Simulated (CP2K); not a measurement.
# Core excitations of cyclopentadiene, part 2 of 3

Where do the core excitations of cyclopentadiene lie (C K edge), and which settings decide that?

CP2K 2026.2; core excitations of cyclopentadiene by linear-response TDDFT with core-valence separation.

So far. Step 2 (Geometry): The optimisation converged. Bond lengths (Å): C1–C2 1.503, C1–C5 1.502, C2–C3 1.356, C3–C4 1.466, C4–C5 1.356, C–H 1.087 to 1.105.

**4. GW2X correction, C K edge**

Level of this step: core excitations by linear-response TDDFT with core-valence separation, all-electron GAPW, PBEh(45%), GW2X correction of the core level (CP2K).

Changed: GW2X switched on. The orbitals of the earlier run with this functional and basis are copied in, so most of the SCF is skipped.

The input, run.inp:

```
&GLOBAL
  PROJECT mol
  RUN_TYPE ENERGY
  PRINT_LEVEL LOW
  PREFERRED_DIAG_LIBRARY SCALAPACK
&END GLOBAL
&FORCE_EVAL
  &DFT
    BASIS_SET_FILE_NAME EMSL_BASIS_SETS
    POTENTIAL_FILE_NAME POTENTIAL
    AUTO_BASIS RI_XAS MEDIUM
    CHARGE 0
    &MGRID
      CUTOFF 300
      REL_CUTOFF 50
      NGRIDS 5
    &END MGRID
    &QS
      METHOD GAPW
    &END QS
    &POISSON
      PERIODIC NONE
      PSOLVER WAVELET
    &END POISSON
    &SCF
      SCF_GUESS RESTART
      EPS_SCF 1.0E-07
      MAX_SCF 60
    &END SCF
    &XC
      &XC_FUNCTIONAL
        &HYB_GGA_XC_PBEH
          _BETA 0.45
        &END HYB_GGA_XC_PBEH
      &END XC_FUNCTIONAL
      &HF
        FRACTION 0.45
        &MEMORY
          MAX_MEMORY 6000
        &END MEMORY
      &END HF
    &END XC
    &XAS_TDP
      &DONOR_STATES
        DEFINE_EXCITED BY_INDEX
        ATOM_LIST 1 2 3
        STATE_TYPES 1s 1s 1s
        N_SEARCH 5
        LOCALIZE
      &END DONOR_STATES
      TAMM_DANCOFF T
      N_EXCITED 30
      GRID C 150 200
      &KERNEL
        RI_REGION 3
        &XC_FUNCTIONAL
          &HYB_GGA_XC_PBEH
            _BETA 0.45
          &END HYB_GGA_XC_PBEH
        &END XC_FUNCTIONAL
        &EXACT_EXCHANGE
          FRACTION 0.45
        &END EXACT_EXCHANGE
      &END KERNEL
      &GW2X
      &END GW2X
    &END XAS_TDP
    &LOCALIZE
    &END LOCALIZE
  &END DFT
  &SUBSYS
    &CELL
      ABC 13 13 13
      PERIODIC NONE
    &END CELL
    &TOPOLOGY
      &CENTER_COORDINATES
      &END CENTER_COORDINATES
    &END TOPOLOGY
    &COORD
      C    -0.628202   -0.928619    0.061246
      C    -1.053459    0.456813   -0.336826
      C     0.021312    1.281255   -0.275008
      C     1.194654    0.515473    0.155316
      C     0.836735   -0.776859    0.357851
      H    -0.814847   -1.664993   -0.740502
      H    -1.190948   -1.298766    0.936703
      H    -2.066684    0.726680   -0.622872
      H     0.028335    2.344965   -0.506205
      H     2.190854    0.933429    0.289189
      H     1.482248   -1.589379    0.681107
    &END COORD
    &KIND C
      BASIS_SET aug-cc-pVDZ
      POTENTIAL ALL
    &END KIND
    &KIND H
      BASIS_SET aug-cc-pVDZ
      POTENTIAL ALL
    &END KIND
  &END SUBSYS
&END FORCE_EVAL
```

The run is started by

```bash
OMP_NUM_THREADS=4 cp2k.psmp -i run.inp -o run.out
```

Numbers of over 12 decimals in the logs are rounded to 6 here.

What it wrote:

```text
 [... SCF ...]
 Total energy:                                              -193.911208
 [...]
  # Start of calculations for donor state of type 1s for atom   2 of kind C
    The following localized MO(s) have been associated with the donor state(s)
    based on the overlap with the components of a minimal STO basis:
                                             Spin   MO index     overlap(sum)
                                                1          2          0.98286
    The next best overlap for spin 1 is 0.00000 for MO with index    1
    Mulliken population analysis retricted to the associated MO(s) yields:
                                                  Spin  MO index     charge
                                                     1         2      0.982
    - GW2X correction for donor MO with spin  1 and MO index    2:
                             iteration                convergence (eV)
                                     1                       11.119029
                                     2                        2.284986
                                     3                        0.035729
                                     4                        0.000008
      Final GW2X shift for this donor MO (eV):   5.663606
    Calculations done:
    First singlet XAS excitation energy (eV):                286.529348
    Ionization potentials for XPS (GW2X):                    291.527916
  # Start of calculations for donor state of type 1s for atom   3 of kind C
    The following localized MO(s) have been associated with the donor state(s)
    based on the overlap with the components of a minimal STO basis:
                                             Spin   MO index     overlap(sum)
                                                1          4          0.98125
    The next best overlap for spin 1 is 0.00000 for MO with index    1
    Mulliken population analysis retricted to the associated MO(s) yields:
                                                  Spin  MO index     charge
                                                     1         4      0.980
    - GW2X correction for donor MO with spin  1 and MO index    4:
                             iteration                convergence (eV)
[...]
Final GW2X shift for this donor MO (eV):   5.920421
    Calculations done:
    First singlet XAS excitation energy (eV):                287.154043
    Ionization potentials for XPS (GW2X):                    291.785922
  # Computing the RI 3-center Exchange integrals for batch    2(/   2) of 1 atoms of kind: C
  # Start of calculations for donor state of type 1s for atom   1 of kind C
    The following localized MO(s) have been associated with the donor state(s)
    based on the overlap with the components of a minimal STO basis:
                                             Spin   MO index     overlap(sum)
                                                1          1          0.98628
    The next best overlap for spin 1 is 0.00000 for MO with index    1
    Mulliken population analysis retricted to the associated MO(s) yields:
                                                  Spin  MO index     charge
                                                     1         1      0.986
    - GW2X correction for donor MO with spin  1 and MO index    1:
                             iteration                convergence (eV)
[...]
3                        0.011448
                                     4                        0.000001
      Final GW2X shift for this donor MO (eV):   6.088277
    Calculations done:
    First singlet XAS excitation energy (eV):                288.816085
    Ionization potentials for XPS (GW2X):                    292.114919
  !===========================================================================!
  !     End of TDDFPT driven X-rays absorption spectroscopy calculations      !
  !===========================================================================!
 ENERGY| Total FORCE_EVAL ( QS ) energy [hartree]           -192.802440
```

The job ended after 29 s (4 threads of Arm Neoverse N1, shared host; peak memory 1.9 GiB; 85 s of CPU time).

The closing ENERGY line (-192.802 Ha) differs from the SCF total energy (-193.911 Ha); it is printed after the GW2X step and isn't used here.

Against PBEh(45%) in aug-cc-pVDZ, the leading lines move by +6.09 eV (C1, to 290.14), +5.66 eV (C2, to 286.53) and +5.92 eV (C3, to 287.15).

| atom | GW2X shift (eV) | core ionisation energy (eV) | leading line (eV) | term value (eV) |
| --- | --- | --- | --- | --- |
| C1 | 6.09 | 292.11 | 290.14 | 1.97 |
| C2 | 5.66 | 291.53 | 286.53 | 5.00 |
| C3 | 5.92 | 291.79 | 287.15 | 4.64 |

**5. Another functional, C K edge**

Changed: functional from PBEh(45%) to PBE0.

The input, run.inp:

```
&GLOBAL
  PROJECT mol
  RUN_TYPE ENERGY
  PRINT_LEVEL LOW
  PREFERRED_DIAG_LIBRARY SCALAPACK
&END GLOBAL
&FORCE_EVAL
  &DFT
    BASIS_SET_FILE_NAME EMSL_BASIS_SETS
    POTENTIAL_FILE_NAME POTENTIAL
    AUTO_BASIS RI_XAS MEDIUM
    CHARGE 0
    &MGRID
      CUTOFF 300
      REL_CUTOFF 50
      NGRIDS 5
    &END MGRID
    &QS
      METHOD GAPW
    &END QS
    &POISSON
      PERIODIC NONE
      PSOLVER WAVELET
    &END POISSON
    &SCF
      SCF_GUESS ATOMIC
      EPS_SCF 1.0E-07
      MAX_SCF 60
    &END SCF
    &XC
      &XC_FUNCTIONAL
        &HYB_GGA_XC_PBEH
        &END HYB_GGA_XC_PBEH
      &END XC_FUNCTIONAL
      &HF
        FRACTION 0.25
        &MEMORY
          MAX_MEMORY 6000
        &END MEMORY
      &END HF
    &END XC
    &XAS_TDP
      &DONOR_STATES
        DEFINE_EXCITED BY_INDEX
        ATOM_LIST 1 2 3
        STATE_TYPES 1s 1s 1s
        N_SEARCH 5
        LOCALIZE
      &END DONOR_STATES
      TAMM_DANCOFF T
      N_EXCITED 30
      GRID C 150 200
      &KERNEL
        RI_REGION 3
        &XC_FUNCTIONAL
          &HYB_GGA_XC_PBEH
          &END HYB_GGA_XC_PBEH
        &END XC_FUNCTIONAL
        &EXACT_EXCHANGE
          FRACTION 0.25
        &END EXACT_EXCHANGE
      &END KERNEL
    &END XAS_TDP
    &LOCALIZE
    &END LOCALIZE
  &END DFT
  &SUBSYS
    &CELL
      ABC 13 13 13
      PERIODIC NONE
    &END CELL
    &TOPOLOGY
      &CENTER_COORDINATES
      &END CENTER_COORDINATES
    &END TOPOLOGY
    &COORD
      C    -0.628202   -0.928619    0.061246
      C    -1.053459    0.456813   -0.336826
      C     0.021312    1.281255   -0.275008
      C     1.194654    0.515473    0.155316
      C     0.836735   -0.776859    0.357851
      H    -0.814847   -1.664993   -0.740502
      H    -1.190948   -1.298766    0.936703
      H    -2.066684    0.726680   -0.622872
      H     0.028335    2.344965   -0.506205
      H     2.190854    0.933429    0.289189
      H     1.482248   -1.589379    0.681107
    &END COORD
    &KIND C
      BASIS_SET aug-cc-pVDZ
      POTENTIAL ALL
    &END KIND
    &KIND H
      BASIS_SET aug-cc-pVDZ
      POTENTIAL ALL
    &END KIND
  &END SUBSYS
&END FORCE_EVAL
```

What it wrote:

```text
 [... SCF ...]
 Total energy:                                              -193.886725
 [...]
  # Start of calculations for donor state of type 1s for atom   2 of kind C
    The following localized MO(s) have been associated with the donor state(s)
    based on the overlap with the components of a minimal STO basis:
                                             Spin   MO index     overlap(sum)
                                                1          2          0.97934
[...]
Mulliken population analysis retricted to the associated MO(s) yields:
                                                  Spin  MO index     charge
                                                     1         1      0.983
    Calculations done:
    First singlet XAS excitation energy (eV):                276.167821
  !===========================================================================!
  !     End of TDDFPT driven X-rays absorption spectroscopy calculations      !
  !===========================================================================!
 ENERGY| Total FORCE_EVAL ( QS ) energy [hartree]           -193.886725
```

Run time: 71 s. Hardware: 4 threads; peak memory 1.9 GiB.

Against PBEh(45%) in aug-cc-pVDZ, the leading lines move by -6.49 eV (C1, to 277.56), -5.60 eV (C2, to 275.27) and -5.72 eV (C3, to 275.51); the strength of C1's goes from 0.0098 to 0.0046. The next line of C1 over the strength cut lies 0.73 eV higher, against 0.68.

**6. GW2X on another functional, C K edge**

Changed: functional from PBEh(45%) to PBE0 and GW2X switched on. The orbitals of the earlier run with this functional and basis are copied in, so most of the SCF is skipped.

The input, run.inp:

```
&GLOBAL
  PROJECT mol
  RUN_TYPE ENERGY
  PRINT_LEVEL LOW
  PREFERRED_DIAG_LIBRARY SCALAPACK
&END GLOBAL
&FORCE_EVAL
  &DFT
    BASIS_SET_FILE_NAME EMSL_BASIS_SETS
    POTENTIAL_FILE_NAME POTENTIAL
    AUTO_BASIS RI_XAS MEDIUM
    CHARGE 0
    &MGRID
      CUTOFF 300
      REL_CUTOFF 50
      NGRIDS 5
    &END MGRID
    &QS
      METHOD GAPW
    &END QS
    &POISSON
      PERIODIC NONE
      PSOLVER WAVELET
    &END POISSON
    &SCF
      SCF_GUESS RESTART
      EPS_SCF 1.0E-07
      MAX_SCF 60
    &END SCF
    &XC
      &XC_FUNCTIONAL
        &HYB_GGA_XC_PBEH
        &END HYB_GGA_XC_PBEH
      &END XC_FUNCTIONAL
      &HF
        FRACTION 0.25
        &MEMORY
          MAX_MEMORY 6000
        &END MEMORY
      &END HF
    &END XC
    &XAS_TDP
      &DONOR_STATES
        DEFINE_EXCITED BY_INDEX
        ATOM_LIST 1 2 3
        STATE_TYPES 1s 1s 1s
        N_SEARCH 5
        LOCALIZE
      &END DONOR_STATES
      TAMM_DANCOFF T
      N_EXCITED 30
      GRID C 150 200
      &KERNEL
        RI_REGION 3
        &XC_FUNCTIONAL
          &HYB_GGA_XC_PBEH
          &END HYB_GGA_XC_PBEH
        &END XC_FUNCTIONAL
        &EXACT_EXCHANGE
          FRACTION 0.25
        &END EXACT_EXCHANGE
      &END KERNEL
      &GW2X
      &END GW2X
    &END XAS_TDP
    &LOCALIZE
    &END LOCALIZE
  &END DFT
  &SUBSYS
    &CELL
      ABC 13 13 13
      PERIODIC NONE
    &END CELL
    &TOPOLOGY
      &CENTER_COORDINATES
      &END CENTER_COORDINATES
    &END TOPOLOGY
    &COORD
      C    -0.628202   -0.928619    0.061246
      C    -1.053459    0.456813   -0.336826
      C     0.021312    1.281255   -0.275008
      C     1.194654    0.515473    0.155316
      C     0.836735   -0.776859    0.357851
      H    -0.814847   -1.664993   -0.740502
      H    -1.190948   -1.298766    0.936703
      H    -2.066684    0.726680   -0.622872
      H     0.028335    2.344965   -0.506205
      H     2.190854    0.933429    0.289189
      H     1.482248   -1.589379    0.681107
    &END COORD
    &KIND C
      BASIS_SET aug-cc-pVDZ
      POTENTIAL ALL
    &END KIND
    &KIND H
      BASIS_SET aug-cc-pVDZ
      POTENTIAL ALL
    &END KIND
  &END SUBSYS
&END FORCE_EVAL
```

What it wrote:

```text
 [... SCF ...]
 Total energy:                                              -193.886725
 [...]
  # Start of calculations for donor state of type 1s for atom   2 of kind C
    The following localized MO(s) have been associated with the donor state(s)
    based on the overlap with the components of a minimal STO basis:
                                             Spin   MO index     overlap(sum)
                                                1          2          0.97934
[...]
4                        0.000001
      Final GW2X shift for this donor MO (eV):  13.300282
    Calculations done:
    First singlet XAS excitation energy (eV):                289.468102
    Ionization potentials for XPS (GW2X):                    291.981180
  !===========================================================================!
  !     End of TDDFPT driven X-rays absorption spectroscopy calculations      !
  !===========================================================================!
 ENERGY| Total FORCE_EVAL ( QS ) energy [hartree]           -192.792983
```

The job ended after 29 s (4 threads; peak memory 1.9 GiB).

The closing ENERGY line (-192.793 Ha) differs from the SCF total energy (-193.887 Ha); it is printed after the GW2X step and isn't used here.

Against PBEh(45%) in aug-cc-pVDZ, the leading lines move by +6.81 eV (C1, to 290.86), +7.29 eV (C2, to 288.16) and +7.44 eV (C3, to 288.67). The next line of C1 over the strength cut lies 0.74 eV higher, against 0.68.

```
atom  GW2X shift (eV)  core ionisation energy (eV)  leading line (eV)  term value (eV)
  C1            13.30                       291.98             290.86             1.12
  C2            12.88                       291.35             288.16             3.19
  C3            13.16                       291.64             288.67             2.97
```

**7. Another basis, C K edge**

Changed: basis from aug-cc-pVDZ to 6-311G**.

The input, run.inp:

```
&GLOBAL
  PROJECT mol
  RUN_TYPE ENERGY
  PRINT_LEVEL LOW
  PREFERRED_DIAG_LIBRARY SCALAPACK
&END GLOBAL
&FORCE_EVAL
  &DFT
    BASIS_SET_FILE_NAME EMSL_BASIS_SETS
    POTENTIAL_FILE_NAME POTENTIAL
    AUTO_BASIS RI_XAS MEDIUM
    CHARGE 0
    &MGRID
      CUTOFF 300
      REL_CUTOFF 50
      NGRIDS 5
    &END MGRID
    &QS
      METHOD GAPW
    &END QS
    &POISSON
      PERIODIC NONE
      PSOLVER WAVELET
    &END POISSON
    &SCF
      SCF_GUESS ATOMIC
      EPS_SCF 1.0E-07
      MAX_SCF 60
    &END SCF
    &XC
      &XC_FUNCTIONAL
        &HYB_GGA_XC_PBEH
          _BETA 0.45
        &END HYB_GGA_XC_PBEH
      &END XC_FUNCTIONAL
      &HF
        FRACTION 0.45
        &MEMORY
          MAX_MEMORY 6000
        &END MEMORY
      &END HF
    &END XC
    &XAS_TDP
      &DONOR_STATES
        DEFINE_EXCITED BY_INDEX
        ATOM_LIST 1 2 3
        STATE_TYPES 1s 1s 1s
        N_SEARCH 5
        LOCALIZE
      &END DONOR_STATES
      TAMM_DANCOFF T
      N_EXCITED 30
      GRID C 150 200
      &KERNEL
        RI_REGION 3
        &XC_FUNCTIONAL
          &HYB_GGA_XC_PBEH
            _BETA 0.45
          &END HYB_GGA_XC_PBEH
        &END XC_FUNCTIONAL
        &EXACT_EXCHANGE
          FRACTION 0.45
        &END EXACT_EXCHANGE
      &END KERNEL
    &END XAS_TDP
    &LOCALIZE
    &END LOCALIZE
  &END DFT
  &SUBSYS
    &CELL
      ABC 13 13 13
      PERIODIC NONE
    &END CELL
    &TOPOLOGY
      &CENTER_COORDINATES
      &END CENTER_COORDINATES
    &END TOPOLOGY
    &COORD
      C    -0.628202   -0.928619    0.061246
      C    -1.053459    0.456813   -0.336826
      C     0.021312    1.281255   -0.275008
      C     1.194654    0.515473    0.155316
      C     0.836735   -0.776859    0.357851
      H    -0.814847   -1.664993   -0.740502
      H    -1.190948   -1.298766    0.936703
      H    -2.066684    0.726680   -0.622872
      H     0.028335    2.344965   -0.506205
      H     2.190854    0.933429    0.289189
      H     1.482248   -1.589379    0.681107
    &END COORD
    &KIND C
      BASIS_SET 6-311G**
      POTENTIAL ALL
    &END KIND
    &KIND H
      BASIS_SET 6-311G**
      POTENTIAL ALL
    &END KIND
  &END SUBSYS
&END FORCE_EVAL
```

What it wrote:

```text
 [... SCF ...]
 Total energy:                                              -193.931304
 [...]
  # Start of calculations for donor state of type 1s for atom   2 of kind C
    The following localized MO(s) have been associated with the donor state(s)
    based on the overlap with the components of a minimal STO basis:
                                             Spin   MO index     overlap(sum)
                                                1          2          0.99946
[...]
Mulliken population analysis retricted to the associated MO(s) yields:
                                                  Spin  MO index     charge
                                                     1         1      1.000
    Calculations done:
    First singlet XAS excitation energy (eV):                282.479485
  !===========================================================================!
  !     End of TDDFPT driven X-rays absorption spectroscopy calculations      !
  !===========================================================================!
 ENERGY| Total FORCE_EVAL ( QS ) energy [hartree]           -193.931304
```

Elapsed: 50 s, on 4 threads; peak memory 1.5 GiB; 2 min of CPU time.

Against PBEh(45%) in aug-cc-pVDZ, the leading lines move by +0.47 eV (C1, to 284.52), -0.30 eV (C2, to 280.57) and -0.28 eV (C3, to 280.95); the strength of C1's goes from 0.0098 to 0.0192. The next line of C1 over the strength cut lies 0.74 eV higher, against 0.68.

```
                             atom  energy (eV)  states  strength, one atom
       C1 (bonded to 2 C and 2 H)       284.52       1              0.0192
                                        285.26       1              0.0463
                                        286.48       1              0.0249
                                        287.28       1              0.0109
C2 (bonded to 2 C and H), 2 alike       280.57       1              0.0504
                                        284.64       1              0.0198
                                        285.31       1              0.0033
                                        286.04       1              0.0038
C3 (bonded to 2 C and H), 2 alike       280.95       1              0.0446
                                        284.21       1              0.0149
                                        284.68       1              0.0215
                                        286.28       1              0.0033
```

[end of part 2 of 3]

[Banner, clock and machine lines of the logs are left out without a mark of their own.]

[Logs are printed without paths, hosts, clocks, repeated set-up lines and the standing remarks that a program may print on its own settings, such as how far it seeks lower states.]

[Hosts, paths, dates, database ids (printed as entryN), source tags and the programs' standing remarks are cut or masked in the printed files.]
